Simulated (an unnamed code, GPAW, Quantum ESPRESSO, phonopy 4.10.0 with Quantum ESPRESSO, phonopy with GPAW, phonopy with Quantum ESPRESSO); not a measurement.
## KZnI3 (Pm-3m): what a setting does to phonons from forces

Which setting is enough for the force constants of KZnI3 (Pm-3m)?

Program: Quantum ESPRESSO 7.5. Level of theory: DFT LDA, scalar-relativistic, plane waves, JTH PAW pseudopotentials (first level). Results are calculated unless marked as measured.

The structure was built from a prototype and need not be the compound's stable phase.

### Step 1. Set-up

Symmetry: Pm-3m, No. 221, cubic system. The conventional cell has a = 5.704 Å, b = 5.704 Å, c = 5.704 Å, α = 90.00°, β = 90.00°, γ = 90.00°. K has 12 I at 4.03 Å nearest. Nearest to Zn lie 6 I at 2.85 Å. Nearest to I lie 2 Zn at 2.85 Å and 4 K at 4.03 Å. Farther neighbours and most contacts between anions are not listed.

### Step 2. A first look

A cheap run with smearing and empty bands tells whether the crystal has a gap, which sets the smearing width and the k meshes later on.

This step: DFT PBEsol, scalar-relativistic, plane waves, PAW; PAW set soft_1 (unnamed code).

Input file input.yaml:

```yaml
crystal:
  lattice:
    - [5.7036, 0.0, 0.0]
    - [0.0, 5.7036, 0.0]
    - [0.0, 0.0, 5.7036]
  atoms:
    - { symbol: K, position: [0.0, 0.0, 0.0] }
    - { symbol: Zn, position: [0.5, 0.5, 0.5] }
    - { symbol: I, position: [0.5, 0.5, 0.0] }
    - { symbol: I, position: [0.5, 0.0, 0.5] }
    - { symbol: I, position: [0.0, 0.5, 0.5] }
kpoints:
  mp_grid: { grid: [4, 4, 4] }
hamiltonian:
  xc: pbesol
  pseudopotentials: { kind: paw, paw: { folder: soft_1 }, xc_functional: pbe }
scf:
  occupations: { method: gaussian, width: 0.1 }
output:
  forces: true
  stress: true
  eigenvalues: true
```

Command:

```bash
$ dft run input.yaml --threads 4 --pin off --max-ram 9216MiB --backend cpu --events-out ev --progress --plain --runs-dir out
```

Numbers of over 12 decimals in the logs are rounded to 6 here.

The program printed:

```text
Engine: dft, aarch64-unknown-linux-gnu
Pseudopotentials: kind: paw
Pseudopotential: K, paw, valence charge 9, recommended cutoff 420 eV (normal), soft_1/K.paw
Pseudopotential: Zn, paw, valence charge 12, recommended cutoff 420 eV (normal), soft_1/Zn.paw
Pseudopotential: I, paw, valence charge 17, recommended cutoff 420 eV (normal), soft_1/I.paw
Functional definition: PBEsol
  exchange = pbesol_x
  correlation = pbesol_c
Crystal: 5 atoms, lattice volume = 185.544 Å³
Basis set: ecut = 420 eV, 3695 PW (Γ), exchange–correlation on 80×80×80 points (8 copies of the dense FFT grid, shifted against one another)
Bands: 44, of which v1, the nominal top of the filled ones, is band 36 counted from 1 (35 counted from 0)
Symmetry: 48 space group operations
Space group: Pm-3m (ITA 221), of the structure as read, at distance tolerance 5.7e-5 Å
k-points: 10 of 64
Non-local potential: K, projectors of the file, l = 0: 3, l = 1: 2, l = 2: 2
[...]
--- Forces (eV/Å), atoms counted from 1 ---
  atom   1  K     -0.00000000     0.00000000     0.00000000
  atom   2  Zn     0.00000000     0.00000000     0.00000000
  atom   3  I      0.00000000    -0.00000000    -0.00000000
  atom   4  I      0.00000000    -0.00000000    -0.00000000
  atom   5  I      0.00000000     0.00000000    -0.00000000
  max |Σ_I F_I| component: 5.61e-29 eV/Å
--- Stress (GPa, compression-positive) ---
       -0.962238       0.000000       0.000000
        0.000000      -0.962238       0.000000
        0.000000       0.000000      -0.962238
  P = ⅓ Tr σ = -0.9622 GPa (-9.622 kbar)
--- Band table (eV; the first three rows and the last of 10) ---
  k-point 0: bands = [... 32 lower, 3.7154, 3.7154, 4.0859, 4.0859, 4.0859, 7.9384, 9.4909, 9.4909, ... 1 higher]
  k-point 1: bands = [... 32 lower, 3.5411, 3.5629, 3.9699, 3.9699, 5.2563, 8.6730, 9.7894, 10.1952, ... 1 higher]
  k-point 2: bands = [... 32 lower, 3.2963, 3.4246, 3.9174, 3.9174, 6.8163, 9.0865, 9.6296, 10.8508, ... 1 higher]
  k-point 9: bands = [... 32 lower, 4.2566, 4.6501, 4.6501, 4.6501, 8.3005, 8.5221, 8.5221, 8.5221, ... 1 higher]
[key lines of the parts left out:]
SCF converged after 9 iterations
Free energy (F): -27097.924683 eV
Fermi energy:    4.735923 eV
```

Run time: 1.5 s. Hardware: 4 threads of Arm Neoverse V2, shared host; peak memory 0.51 GiB; 5.2 s of CPU time.

Numbers from this step:

```
pressure          : -0.9622 GPa
volume per atom   : 37.11 Å³
gap on the k-mesh : 0 eV
```

No gap opens on this mesh, so smearing is kept; the start stands at -0.96 GPa.

### Step 3. Relaxing the cell, Quantum ESPRESSO LDA

A level has its own equilibrium cell, which is sought here; levels that aren't relaxed below take the first one's cell. Plane waves with JTH PAW potentials: the basis doesn't move with the atoms and converges with the cutoff.

This step: DFT LDA, scalar-relativistic, plane waves, JTH PAW pseudopotentials (Quantum ESPRESSO 7.5).

Input file relax.py:

```python
import os
import numpy as np
from ase.io import read, write
from ase.calculators.espresso import Espresso, EspressoProfile
from ase.constraints import FixSymmetry
from ase.optimize import BFGS
from ase.filters import FrechetCellFilter

def calculator(label):
    return Espresso(profile=EspressoProfile(command='mpirun -n 4 pw.x -nk 4', pseudo_dir=os.path.abspath('pseudo')), directory=label,
                    pseudopotentials={'K': 'K.upf', 'Zn': 'Zn.upf', 'I': 'I.upf'}, kpts=(6, 6, 6),
                    input_data=dict(ecutwfc=68.0, ecutrho=340.0, occupations='smearing', smearing='fd', degauss=0.00735, conv_thr=1e-10,
                                    mixing_beta=0.7, electron_maxstep=200, tprnfor=True, tstress=True, disk_io='none'))

atoms = read('POSCAR')
atoms.set_constraint(FixSymmetry(atoms, symprec=1e-3))
atoms.calc = calculator('relax')
opt = BFGS(FrechetCellFilter(atoms), trajectory='relax.traj')
if not opt.run(fmax=0.002, steps=80):
    raise RuntimeError('relaxation not converged')
print('cell', atoms.cell.cellpar().round(4), 'volume per atom', round(atoms.get_volume() / len(atoms), 4))
```

Input file POSCAR:

```
K  Zn I 
 1.0000000000000000
     5.7035999999999998    0.0000000000000000    0.0000000000000000
     0.0000000000000000    5.7035999999999998    0.0000000000000000
     0.0000000000000000    0.0000000000000000    5.7035999999999998
 K   Zn  I  
   1   1   3
Direct
  0.0000000000000000  0.0000000000000000  0.0000000000000000
  0.5000000000000000  0.5000000000000000  0.5000000000000000
  0.5000000000000000  0.5000000000000000  0.0000000000000000
  0.5000000000000000  0.0000000000000000  0.5000000000000000
  0.0000000000000000  0.5000000000000000  0.5000000000000000
```

Command:

```bash
$ python relax.py
```

The program printed:

```text
[clock times left out]
Step          Energy          fmax
BFGS:    0   -19733.909875        0.484330
BFGS:    1   -19733.919670        0.463865
BFGS:    2   -19734.021039        0.054170
BFGS:    3   -19734.022262        0.006612
BFGS:    4   -19734.022276        0.000093
cell [ 5.536  5.536  5.536 90.    90.    90.   ] volume per atom 33.9325
```

The steps of the relaxation:

```csv
step,energy less that of the first step (eV),volume (Å³)
1,0.0000,185.54
2,-0.0098,184.78
3,-0.1112,168.18
4,-0.1124,169.84
5,-0.1124,169.66
```

```csv
"conventional cell, symmetrised",before,after,change
a (Å),5.704,5.536,-2.9 %
b (Å),5.704,5.536,-2.9 %
c (Å),5.704,5.536,-2.9 %
volume (Å³/atom),37.11,33.93,-8.6 %
```

The relaxed structure:

```xyz
5
Lattice="5.5360 0.0000 0.0000 0.0000 5.5360 0.0000 0.0000 0.0000 5.5360" Properties=species:S:1:pos:R:3 pbc="T T T"
K     0.0000    0.0000    0.0000
Zn    2.7680    2.7680    2.7680
I     2.7680    2.7680    0.0000
I     2.7680    0.0000    2.7680
I     0.0000    2.7680    2.7680
```

Worked out from the results:

* volume per atom: 33.93 Å³

The cutoff is raised for this step, since the stress converges more slowly than the forces and a low one would shrink the cell.

### Step 4. Forces on displaced atoms, Quantum ESPRESSO LDA (own cell)

At the zone centre all cells move alike, so single atoms of the unit cell are moved, by 0.02 Å along the few directions that symmetry leaves unlike. A plane-wave run of another program serves as the yardstick of the series.

Input file forces.py:

```python
import os
import numpy as np
from ase.io import read, write
from ase.calculators.espresso import Espresso, EspressoProfile
from glob import glob

def calculator(label):
    return Espresso(profile=EspressoProfile(command='mpirun -n 4 pw.x -nk 4', pseudo_dir=os.path.abspath('pseudo')), directory=label,
                    pseudopotentials={'K': 'K.upf', 'Zn': 'Zn.upf', 'I': 'I.upf'}, kpts=(6, 6, 6),
                    input_data=dict(ecutwfc=50.0, ecutrho=250.0, occupations='smearing', smearing='fd', degauss=0.00735, conv_thr=1e-10,
                                    mixing_beta=0.7, electron_maxstep=200, tprnfor=True, tstress=False, disk_io='none'))

forces = []
for name in sorted(glob('POSCAR-*')):
    atoms = read(name, format='vasp')
    atoms.calc = calculator(name.replace('POSCAR', 'disp'))
    forces.append(atoms.get_forces())
    print(name, 'energy', round(atoms.get_potential_energy(), 6), 'eV  largest force', round(float(abs(forces[-1]).max()), 5), 'eV/A', flush=True)
np.save('forces.npy', np.array(forces))
```

Input file POSCAR:

```
K  Zn I 
 1.0000000000000000
     5.5359923000000029    0.0000000000000000    0.0000000000000000
     0.0000000000000000    5.5359923000000029    0.0000000000000000
     0.0000000000000000    0.0000000000000000    5.5359923000000029
 K   Zn  I  
   1   1   3
Direct
  0.0000000000000000  0.0000000000000000  0.0000000000000000
  0.5000000000000000  0.5000000000000000  0.5000000000000000
  0.5000000000000000  0.5000000000000000  0.0000000000000000
  0.5000000000000000  0.0000000000000000  0.5000000000000000
  0.0000000000000000  0.5000000000000000  0.5000000000000000
```

Input file displace.py:

```python
import phonopy
from phonopy.interface.calculator import read_crystal_structure, write_supercells_with_displacements

cell, info = read_crystal_structure('POSCAR', interface_mode='vasp')
ph = phonopy.Phonopy(cell, supercell_matrix=[1, 1, 1], primitive_matrix='P')
ph.generate_displacements(distance=0.02)
write_supercells_with_displacements('vasp', ph.supercell, ph.supercells_with_displacements)
ph.save('phonopy_disp.yaml')
print(len(ph.supercells_with_displacements), 'displaced supercells of', len(ph.supercell), 'atoms')
```

Command:

```bash
$ python displace.py
$ python forces.py
```

The program printed:

```text
POSCAR-001 energy -19734.017982 eV  largest force 0.00108 eV/A
POSCAR-002 energy -19734.017859 eV  largest force 0.03419 eV/A
POSCAR-003 energy -19734.017539 eV  largest force 0.05766 eV/A
```

The largest force components lie between 0.0011 and 0.058 eV/Å; forces this small want a tight SCF. The forces are taken at 50 Ry, well under the cutoff of the relaxation, so they carry a larger basis error.

### Step 5. Force constants by phonopy, Quantum ESPRESSO LDA (own cell)

Forces over shifts give the constants, symmetry fills in the rest, and the drift of the forces is removed so that the acoustic modes vanish at Γ.

Input file phonons.py:

```python
import numpy as np
import phonopy

ph = phonopy.load('phonopy_disp.yaml', produce_fc=False, is_nac=False)
f = np.load('forces.npy')
ph.forces = f - f.mean(axis=1, keepdims=True)
ph.produce_force_constants()
ph.symmetrize_force_constants()
ph.run_qpoints([[0, 0, 0]])
print('THz', np.round(ph.qpoints.frequencies[0], 3))
ph.set_irreps([0, 0, 0], degeneracy_tolerance=0.05)
ph.show_irreps()
```

Command:

```bash
$ python phonons.py
```

The program printed:

```text
THz [-0.676 -0.676 -0.676 -0.     0.     0.     0.606  0.606  0.606  0.698
  0.698  0.698  3.441  3.441  3.441]

-------------------------------
  Irreducible representations
-------------------------------
q-point: [0. 0. 0.]
Point group: m-3m
Point group at q-point: m-3m

Original rotation matrices:

     1         2         3         4         5         6
 --------  --------  --------  --------  --------  --------
  1  0  0  -1  0  0   0 -1  0   0  1  0  -1  0  0   1  0  0
  0  1  0   0 -1  0   1  0  0  -1  0  0   0 -1  0   0  1  0
  0  0  1   0  0 -1   0  0  1   0  0 -1   0  0  1   0  0 -1

     7         8         9        10        11        12
 --------  --------  --------  --------  --------  --------
  0  1  0   0 -1  0   1  0  0  -1  0  0   0 -1  0   0  1  0
 -1  0  0   1  0  0   0 -1  0   0  1  0  -1  0  0   1  0  0
  0  0  1   0  0 -1   0  0 -1   0  0  1   0  0 -1   0  0  1

    13        14        15        16        17        18
 --------  --------  --------  --------  --------  --------
 -1  0  0   1  0  0   0  1  0   0 -1  0   0  0  1   0  0 -1
  0  1  0   0 -1  0   1  0  0  -1  0  0   1  0  0  -1  0  0
  0  0 -1   0  0  1   0  0 -1   0  0  1   0  1  0   0 -1  0

    19        20        21        22        23        24
 --------  --------  --------  --------  --------  --------
  0  0  1   0  0 -1   0  0  1   0  0 -1   0  0  1   0  0 -1
  0 -1  0   0  1  0  -1  0  0   1  0  0   0  1  0   0 -1  0
  1  0  0  -1  0  0   0 -1  0   0  1  0  -1  0  0   1  0  0

    25        26        27        28        29        30
 --------  --------  --------  --------  --------  --------
  0  0 -1   0  0  1   0  0 -1   0  0  1   0  0 -1   0  0  1
  1  0  0  -1  0  0   0 -1  0   0  1  0  -1  0  0   1  0  0
  0 -1  0   0  1  0  -1  0  0   1  0  0   0  1  0   0 -1  0

    31        32        33        34        35        36
 --------  --------  --------  --------  --------  --------
  0  0 -1   0  0  1   0  1  0   0 -1  0   1  0  0  -1  0  0
[...]
37        38        39        40        41        42
 --------  --------  --------  --------  --------  --------
[...]
43        44        45        46        47        48
 --------  --------  --------  --------  --------  --------
[...]
Transformation matrix:

 1.000  0.000  0.000
 0.000  1.000  0.000
 0.000  0.000  1.000

Rotation matrices after transformation matrix:

     E         i        C4        S4       C4^2       sgh
 --------  --------  --------  --------  --------  --------
[...]
C4        S4       C4^2       sgh       C2        sgd
 --------  --------  --------  --------  --------  --------
[...]
C4^2       sgh       C2        sgd       C3        S6
 --------  --------  --------  --------  --------  --------
[...]
C2        sgd       C3        S6        C4        S4
 --------  --------  --------  --------  --------  --------
[...]
C3        S6        C2        sgd       C3        S6
 --------  --------  --------  --------  --------  --------
[...]
C4        S4        C3        S6        C4        S4
 --------  --------  --------  --------  --------  --------
[...]
0  1  0   0 -1  0   0  0  1   0  0 -1   0  0  1   0  0 -1
  1  0  0  -1  0  0   1  0  0  -1  0  0   0 -1  0   0  1  0

    C3        S6        C2        sgd       C3        S6
 --------  --------  --------  --------  --------  --------
  0 -1  0   0  1  0  -1  0  0   1  0  0   0 -1  0   0  1  0
  0  0  1   0  0 -1   0  0  1   0  0 -1   0  0 -1   0  0  1
 -1  0  0   1  0  0   0  1  0   0 -1  0   1  0  0  -1  0  0

    C2        sgd       C3        S6        C4        S4
 --------  --------  --------  --------  --------  --------
 -1  0  0   1  0  0   0  1  0   0 -1  0   1  0  0  -1  0  0
  0  0 -1   0  0  1   0  0 -1   0  0  1   0  0 -1   0  0  1
  0 -1  0   0  1  0  -1  0  0   1  0  0   0  1  0   0 -1  0

Character table:

  1 (  -0.676): T1u
    ( 3,   0.0) ( 3, 180.0) ( 1,   0.0) ( 1, 180.0) ( 1, 180.0) ( 1,   0.0)
    ( 1,   0.0) ( 1, 180.0) ( 1, 180.0) ( 1,   0.0) ( 1, 180.0) ( 1,   0.0)
    ( 1, 180.0) ( 1,   0.0) ( 1, 180.0) ( 1,   0.0) ( 0,   0.0) ( 0,   0.0)
    ( 1, 180.0) ( 1,   0.0) ( 0,   0.0) ( 0,   0.0) ( 1,   0.0) ( 1, 180.0)
    ( 0,   0.0) ( 0,   0.0) ( 1, 180.0) ( 1,   0.0) ( 0,   0.0) ( 0,   0.0)
    ( 1,   0.0) ( 1, 180.0) ( 0,   0.0) ( 0,   0.0) ( 1,   0.0) ( 1, 180.0)
    ( 0,   0.0) ( 0,   0.0) ( 1, 180.0) ( 1,   0.0) ( 0,   0.0) ( 0,   0.0)
    ( 1, 180.0) ( 1,   0.0) ( 0,   0.0) ( 0,   0.0) ( 1,   0.0) ( 1, 180.0)

  4 (   0.000): T1u
    ( 3,   0.0) ( 3, 180.0) ( 1,   0.0) ( 1, 180.0) ( 1, 180.0) ( 1,   0.0)
    ( 1,   0.0) ( 1, 180.0) ( 1, 180.0) ( 1,   0.0) ( 1, 180.0) ( 1,   0.0)
    ( 1, 180.0) ( 1,   0.0) ( 1, 180.0) ( 1,   0.0) ( 0,   0.0) ( 0,   0.0)
    ( 1, 180.0) ( 1,   0.0) ( 0,   0.0) ( 0,   0.0) ( 1,   0.0) ( 1, 180.0)
    ( 0,   0.0) ( 0,   0.0) ( 1, 180.0) ( 1,   0.0) ( 0,   0.0) ( 0,   0.0)
    ( 1,   0.0) ( 1, 180.0) ( 0,   0.0) ( 0,   0.0) ( 1,   0.0) ( 1, 180.0)
    ( 0,   0.0) ( 0,   0.0) ( 1, 180.0) ( 1,   0.0) ( 0,   0.0) ( 0,   0.0)
    ( 1, 180.0) ( 1,   0.0) ( 0,   0.0) ( 0,   0.0) ( 1,   0.0) ( 1, 180.0)

  7 (   0.606): T1u
[...]
10 (   0.698): T2u
[...]
13 (   3.441): T1u
    ( 3,   0.0) ( 3, 180.0) ( 1,   0.0) ( 1, 180.0) ( 1, 180.0) ( 1,   0.0)
    ( 1,   0.0) ( 1, 180.0) ( 1, 180.0) ( 1,   0.0) ( 1, 180.0) ( 1,   0.0)
    ( 1, 180.0) ( 1,   0.0) ( 1, 180.0) ( 1,   0.0) ( 0,   0.0) ( 0,   0.0)
    ( 1, 180.0) ( 1,   0.0) ( 0,   0.0) ( 0,   0.0) ( 1,   0.0) ( 1, 180.0)
    ( 0,   0.0) ( 0,   0.0) ( 1, 180.0) ( 1,   0.0) ( 0,   0.0) ( 0,   0.0)
    ( 1,   0.0) ( 1, 180.0) ( 0,   0.0) ( 0,   0.0) ( 1,   0.0) ( 1, 180.0)
    ( 0,   0.0) ( 0,   0.0) ( 1, 180.0) ( 1,   0.0) ( 0,   0.0) ( 0,   0.0)
    ( 1, 180.0) ( 1,   0.0) ( 0,   0.0) ( 0,   0.0) ( 1,   0.0) ( 1, 180.0)
```

Worked out from the results:

| Quantity | Value |
| --- | --- |
| highest optical zone-centre mode (no LO-TO term) | 114.8 cm⁻¹ |
| lowest optical zone-centre mode | -22.56 cm⁻¹ |

No LO-TO term; unit eigenvectors of the mass-weighted matrix. Modes at Γ, with each element's share of the kinetic energy (negative means imaginary):

```csv
mode,frequency (cm⁻¹),symmetry,K %,Zn %,I %
1,-22.6,T1u,12,49,39
2,-22.6,T1u,12,49,39
3,-22.6,T1u,12,49,39
4,0.0,T1u,8,13,78
5,0.0,T1u,8,13,78
6,0.0,T1u,8,13,78
7,20.2,T1u,80,15,5
8,20.2,T1u,80,15,5
9,20.2,T1u,80,15,5
10,23.3,T2u,0,0,100
11,23.3,T2u,0,0,100
12,23.3,T2u,0,0,100
13,114.8,T1u,0,22,78
14,114.8,T1u,0,22,78
15,114.8,T1u,0,22,78
```

Displacements in mode 3 (-22.6 cm⁻¹), the largest set to 1:
```
K1   0.64  0.00  0.00
Zn2  1.00  0.00  0.00
I3  -0.44  0.00  0.00
I4  -0.44  0.00  0.00
I5   0.16  0.00  0.00
```

Displacements in mode 15 (114.8 cm⁻¹), the largest set to 1:
```
K1   0.01  0.00  0.00
Zn2 -0.81  0.00  0.00
I3  -0.29  0.00  0.00
I4  -0.29  0.00  0.00
I5   1.00  0.00  0.00
```

The lowest optical mode at Γ is imaginary, 23i cm⁻¹.

### Step 6. Displaced cells, shift 0.02 Å

A small shift can drown in the noise of the forces and a large one picks up anharmonic terms, so the shift is scanned. Atomic orbitals (sz(dzp)) on a grid make a smaller and less complete basis than plane waves.

This step: DFT LDA, scalar-relativistic, numerical atomic orbitals (sz(dzp)), GPAW PAW setups (GPAW 26.7.0).

Input file forces.py:

```python
import os
import numpy as np
from ase.io import read, write
from gpaw import GPAW, FermiDirac
from glob import glob
from ase.parallel import parprint, world

def calculator(label):
    return GPAW(mode='lcao', basis='sz(dzp)', h=0.14, xc='LDA', kpts={'size': (6, 6, 6), 'gamma': True},
                occupations=FermiDirac(0.1), convergence={'density': 1e-7}, maxiter=200, txt=label + '.txt')

forces = []
for name in sorted(glob('POSCAR-*')):
    atoms = read(name, format='vasp')
    atoms.calc = calculator(name.replace('POSCAR', 'disp'))
    forces.append(atoms.get_forces())
    parprint(name, 'energy', round(atoms.get_potential_energy(), 6), 'eV  largest force', round(float(abs(forces[-1]).max()), 5), 'eV/A', flush=True)
if world.rank == 0:
    np.save('forces.npy', np.array(forces))
```

POSCAR is that of step 4.

displace.py is that of step 4.

Command:

```bash
$ python displace.py
$ mpirun -n 4 gpaw python forces.py
```

The program printed:

```text
POSCAR-001 energy -10.420636 eV  largest force 0.00352 eV/A
POSCAR-002 energy -10.420198 eV  largest force 0.06864 eV/A
POSCAR-003 energy -10.419913 eV  largest force 0.08887 eV/A
```

The largest force components lie between 0.0035 and 0.089 eV/Å; forces this small want a tight SCF. The forces don't sum to zero: up to 0.0067 eV/Å is left over, a ripple of the grid that the frequencies inherit.

(Part 1 of 3 ends here.)

[Host names and launcher messages were left out of these logs when they were recorded.]

[Logs are printed without paths, hosts, clocks, repeated set-up lines and the standing remarks that a program may print on its own settings, such as how far it seeks lower states.]

[Hosts, paths, dates, database ids (printed as entryN), source tags and the programs' standing remarks are cut or masked in the printed files.]
